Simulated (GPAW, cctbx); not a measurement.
## Bonding in NiTe as X-rays see it

Question: by how much does bonding change the X-ray structure factors of NiTe, how firmly does DFT give the change, and what does a routine refinement make of it?

The structure was built from the NiAs structure type, with a starting volume within about 10 % of a database entry's, and then relaxed; it need not be the stable form. All numbers below are calculated.

## Step 1: Relax the structure

The density hangs on the geometry, so cell and atoms are relaxed first, with the symmetry held. The cutoff is set higher than for the density because stress converges slowly with plane waves.

Settings: GPAW 26.7.0, PBE, 570 eV, 6×6×3 k-points (along the axes of the calculation cell), Fermi–Dirac width 0.1 eV, spin-polarised, BFGS to 0.03 eV/Å.

```text
cell
1.0
     3.995439494    0.000000000    0.000000000
    -1.997719747    3.460152101    0.000000000
     0.000000000    0.000000000    5.971550461
Ni Te
2 2
Direct
0.000000000 0.000000000 0.000000000
0.000000000 0.000000000 0.500000000
0.333333333 0.666666667 0.250000000
0.666666667 0.333333333 0.750000000
```

```console
$ OMP_NUM_THREADS=1 mpirun -n 4 gpaw python run.py > gpaw.log
```

```text
BFGS:    0      -21.379851        1.561195
BFGS:    1      -21.426334        1.472034
BFGS:    2      -21.632031        0.803121
BFGS:    3      -21.668829        0.530486
BFGS:    4      -21.677487        0.479409
BFGS:    5      -21.770430        0.245478
BFGS:    6      -21.776918        0.075583
BFGS:    7      -21.777568        0.007395
cell  4.0295 4.0295 5.2772  90.00 90.00 120.00
volume 74.205 A^3, largest force 0.000 eV/A, largest stress 0.06 GPa
```

The cell moved far, while the k-mesh and basis were chosen for the start, so the final shape may be somewhat biased.

After 7 steps the volume has changed by -10.1 % and the energy by -0.398 eV; the largest stress left is 0.06 GPa. It took 3.5 min on 4 cores of Arm Neoverse N1 (shared host), peak memory 0.97 GiB.

Relaxed structure: P6_3/mmc (no. 194), a = 4.0295 Å, b = 4.0295 Å, c = 5.2772 Å, α = 90.00°, β = 90.00°, γ = 120.00°.

```
atom  mult.    x    y    z
 Te1      2  1/3  2/3  1/4
 Ni1      2    0    0    0
```

## Step 2: The all-electron density

X-rays see the whole electron density, so the PAW density is rebuilt with its core regions. Subtracting spherical free atoms from the same code cancels the cores and leaves the deformation density Δρ, the part due to bonding.

Settings: PBE, 450 eV, 7×7×5 k-points (along the axes of the calculation cell), Fermi–Dirac width 0.1 eV, spin-polarised; primitive cell of 4 atoms.

```console
$ OMP_NUM_THREADS=1 mpirun -n 4 gpaw python run.py > gpaw.log
```

```text
|iter:   1|       0s |  -24.467426 | +0.35 |       |  +3.0018|
|iter:   2|       3s |  -22.595825 | -1.47 | -0.81 |  +2.8738|
|iter:   3|       5s |  -21.351889 | -1.20 | -0.91 |  +2.2035|
...
|iter:  11|      24s |  -21.657437c| -5.65 | -3.32 |  +0.0017|
|iter:  12|      27s |  -21.657437c| -6.75 | -3.96 |  +0.0019|
|iter:  13|      29s |  -21.657436c| -7.92c| -4.26c|  +0.0012|
```

```text
grid (40, 40, 54)  electrons 160.000  moved by bonding 0.760 e
deformation density beyond 0.5 A of the nuclei: max 0.318, min -0.078 e/A^3
atom        x       y       z   Voronoi charge  moment
Te1    0.3333  0.6667  0.2500      0.244       0.00
Te2    0.6667  0.3333  0.7500      0.244       0.00
Ni3    0.0000  0.0000  0.0000     -0.244       0.00
Ni4    0.0000  0.0000  0.5000     -0.244       0.00
mean inner potential of superposed free atoms 22.266 V
total magnetic moment 0.001 muB
```

Deformation density in a plane through the shortest contact of the Ni atom at the origin, in 0.01 e/Å³ (clipped at ±99); x from -1.6 to 4.2 Å, y from 2.4 down to -2.4 Å:

```text
  .   .  -2  -4  -3  -2  -2  -2  -2  -2  -2  -3  -4  -2   .   .
  .   .  -3  -3  -2  -1  -2  -2  -2  -2  -1  -2  -3  -3   .   .
 -2  -3   0   1   0  -1  -1  -1  -1  -1  -1   0   1   0  -3  -2
  3   2   4   3   2   0  -1  -1  -1  -1   0   2   3   4   2   3
  3   3   2   0   2   2   0   0   0   0   2   2   0   2   3   3
  1   2  -1  -1   .  30   0   1   1   0  30   .  -1  -1   2   1
  1   1   0   .   .   .   2   1   1   2   .   .   .   0   2   1
  1   1   0  19   .  -7  -1   1   1  -1  -7   .  19   0   1   1
  0   0   0   1   3   0   2   3   3   2   0   3   1   0   0   0
 -1  -1  -1   0   1   3   4   3   3   4   3   1   0  -1  -1  -1
 -1  -1  -1  -1   0   1   0  -3  -3   0   1   0  -1  -1  -1  -1
 -2  -2  -2  -1  -2  -3  -3   .   .  -3  -3  -2  -1  -2  -2  -2
 -2  -2  -2  -2  -2  -4  -3   .   .  -3  -4  -2  -2  -2  -2  -2
```

Atoms in or within 0.15 Å of the plane: Te (4.0, 2.3), Te (-1.3, 2.3), Te (1.3, -2.3), Ni (0.0, 0.0), Ni (2.6, 0.0) Å. Dots mark points within about 0.45 Å of a nucleus; large values next to them are atomic features.

Ni gains most (-0.24 e) and Te loses most (+0.24 e), which isn't the order of electronegativity: valence and coordination count too, and Voronoi cells cut space at the midplane whatever the atoms' sizes. Such charges fall far short of formal ones, since overlapping free atoms already put density on their neighbours. Along the shortest contact from the Ni atom at the map's origin, Ni–Ni at 2.64 Å, Δρ is +0.01 e/Å³ at the midpoint; the highest value on the line, +0.17, lies at the edge of the range, 0.5 Å from Ni, and is an atomic rather than a bond feature: little piles up between the atoms. At the midpoints of other shortest contacts it is +0.04 (Te–Ni, 2.67 Å) e/Å³. Point values carry grid noise of about 0.01 e/Å³. The moments given at the start die out. The run needed 13 iterations, 41 s.

## Step 3: From the density to structure factors

The Fourier components of Δρ, added to those of the free atoms, give the static X-ray structure factors; the Mott–Bethe relation turns them into the Fourier components V of the potential that fast electrons feel.

```text
static structure factors of the conventional cell: F in electrons, V (Mott-Bethe) in volts
   h  k  l      d  |F| table  |F| free   |F| DFT   change   |V| free  |V| DFT  change %
   1  0  0  3.4896     3.131     3.099     3.649    0.550     0.678    0.264    -61.0
   1  0  1  2.9108    75.191    75.243    75.251    0.007     7.758    7.754     -0.0
   0  0  2  2.6386    39.503    39.694    39.264   -0.429     3.572    3.757      5.2
   1  0  2  2.1047    81.060    80.849    80.946    0.097     7.429    7.402     -0.4
   1  1  0  2.0147   118.537   118.333   118.340    0.008    10.447   10.445     -0.0
   2  0  0  1.7448     1.540     1.294     1.244   -0.050     0.509    0.518      1.9
   2  0  1  1.6566    62.331    62.335    62.242   -0.092     4.701    4.717      0.3
   1  1  2  1.6013    34.354    34.564    34.523   -0.041     2.128    2.135      0.3
   1  0  3  1.5708    60.924    60.919    60.931    0.013     4.442    4.440     -0.0
   2  0  2  1.4554    68.533    68.357    68.527    0.170     5.187    5.164     -0.4
   0  0  4  1.3193    97.080    96.944    97.020    0.076     6.779    6.771     -0.1
   2  1  0  1.3190     0.022     0.085     0.009   -0.076     0.439    0.429     -2.3
   2  1  1  1.2796    55.136    55.122    55.159    0.038     3.534    3.530     -0.1
   2  0  3  1.2388    54.168    54.158    54.198    0.040     3.404    3.400     -0.1
```

The largest X-ray change is +0.55 e on 100, 17.7 % of |F|. For electrons V goes as (Z − F)/g², so a change of F counts against Z − F, which is small at low angle and wherever the atoms' terms cancel: |V| of 100 moves by -61.0 % (0.68 to 0.26 V) against +17.7 % in |F|. These compare absolute values; so weak a component may also change sign. The last three rows change by 0.08 e or less, against 0.55 e at the top: the effect is concentrated at low angle. The tabulated Hartree–Fock atoms differ from the free DFT atoms by up to 0.25 e, so the choice of reference atom matters too.

## Step 4: Which functional?

The same geometry is run with other functionals, to see whether the bonding signal is larger than the spread between approximations. Free atoms are LDA for LDA and PBE otherwise. Any other changed setting is in the row's label.

```
 run  ΔF 100 (e)  ΔF 002 (e)  ΔF 202 (e)  q(Ni) (e)  moved (e)  time
 PBE      +0.550      -0.429      +0.170     -0.244      0.760  41 s
 LDA      +0.556      -0.435      +0.158     -0.247      0.751  36 s
RPBE      +0.547      -0.434      +0.186     -0.240      0.772  38 s
```

At the base's settings ΔF(100) spans +0.547 to +0.556 e, a spread of 2 % of the PBE value; over the three listed reflections the spread is at most 16 %, so sign and size hold across the functionals. Times are from shared hosts.

## Step 5: What a spherical-atom refinement makes of it

Routine crystallography fits spherical atoms. To see the bias, intensities are simulated from tabulated atoms plus the DFT change ΔF, so that bonding alone can misfit (4566 reflections of the full sphere, merged to the counts below, to 0.4 Å, 0.5 % proportional noise plus counting noise, assumed isotropic U as listed, Δρ smeared by the mean U) and refined with cctbx over different ranges.

```
                    range  data      R1  GooF  U Te1 (true 0.0051)  U Ni1 (true 0.0064)  largest shift (Å)  Δρ max, min (e/Å³)
                 all data   264  0.0025  1.05               0.0051               0.0064             0.0000         0.34, -0.23
 low resolution, d > 0.84    37  0.0023  1.53               0.0052               0.0065             0.0000         0.10, -0.10
     high order, d < 0.75   214  0.0026  0.95               0.0051               0.0064             0.0000         0.21, -0.21
occupancies free, d > 0.7    57  0.0018  1.11               0.0051               0.0067             0.0000         0.09, -0.11
```

With all data GooF is 1.05, diluted by the many high-angle data; the misfit shows at low resolution; the top residual peak lies 0.34 Å from Ni and 2.30 Å from Ni. No U is off by more than 3 s.u. at low resolution. Symmetry fixes every coordinate, so the shifts are zero by construction. With Te1 held at 1 and the scale free, the other occupancies refine to Ni1 1.008(0.001), on sites that are all full: they absorb part of the misfit, and only ratios to the fixed site mean anything.

## Step 6: Answer

Bonding moves 0.76 e in the primitive cell of NiTe and changes the structure factors of the conventional cell in the table above by at most 0.55 e (100, 17.7 %). The shortest bond, Ni–Ni, has Δρ = +0.01 e/Å³ at its midpoint. At the base's settings ΔF(100) spans +0.547 to +0.556 e, a spread of 2 % of the PBE value; over the three listed reflections the spread is at most 16 %, so sign and size hold across the functionals. With all data GooF is 1.05, diluted by the many high-angle data. Limits: static density, frozen cores, no spin–orbit coupling.

[Outputs are excerpts: Python notices, other lines and further rows are left out; steps that failed or that the build refused (PBEsol, TPSS) are not shown.]

[Logs are printed without paths, hosts, clocks, repeated set-up lines and the standing remarks that a program may print on its own settings, such as how far it seeks lower states.]
